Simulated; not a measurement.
**What do other settings change for C(110) slab, H on the bottom face, stepped (81 atoms)?**

The cell holds 81 atoms: 57 C and 24 H. Its edges and angles: a = 10.089 Å, b = 10.701 Å, c = 13.412 Å, α = 90.0°, β = 90.0°, γ = 90.0°. It derives from C (diamond-structure). Diamond-structure C (a = 3.567 Å), (110) slab of 3 atomic planes, 4 x 3 surface cells, H on the broken bonds of the bottom face, 10 Å of vacuum; the top repeat layer removed from part of the cell (two steps); displaced by a Gaussian of 0.02 Å. Regions: slab, 57 atoms (57 C); hydrogen, 24 atoms (24 H). Vacuum lies along c.

Geometry: as built.

Reference run: Kohn-Sham DFT, PBE+D3(BJ), PAW (set soft_2), plane waves, cutoff 420 eV, Γ point, fermi-dirac smearing of 0.05 eV.

```
r.m.s. force component                           : 1.787 eV/Å
spacing of highest filled and lowest empty level : 0.2601 eV
SCF cycles                                       : 11
time                                             : 14 s on 4 threads of AMD EPYC 7R43, shared host
```

Variants, in no order:
A. own harder PAW set (820 eV)
B. dispersion D3(BJ)+ATM
C. k-mesh 2×2×1
D. hamiltonian.pseudopotentials.kind = "paw", hamiltonian.pseudopotentials.source = "jth" and scf.initial_density.chi_scale = 0.1

**Question.** Rank the variants by how far their forces lie from the reference's, least first.

B, A, D, C.

```
                                                                                                                          variant  Δ force, r.m.s. (meV/Å)  share of r.m.s. force (%)
                                                                                                         B. dispersion D3(BJ)+ATM                     1.24                     0.0695
                                                                                                   A. own harder PAW set (820 eV)                     2.40                      0.134
D. hamiltonian.pseudopotentials.kind = "paw", hamiltonian.pseudopotentials.source = "jth" and scf.initial_density.chi_scale = 0.1                     8.96                      0.502
                                                                                                                  C. k-mesh 2×2×1                      110                       6.17
```

The slab bears a dipole and has periodic images along its normal, so a spurious field crosses the vacuum. The main run has no spin polarisation, so any moments at edges, vacancies or dangling bonds can't form in it.

[Logs are printed without paths, hosts, clocks, repeated set-up lines and the standing remarks that a program may print on its own settings, such as how far it seeks lower states.]

[Hosts, paths, dates, database ids (printed as entryN), source tags and the programs' standing remarks are cut or masked in the printed files.]
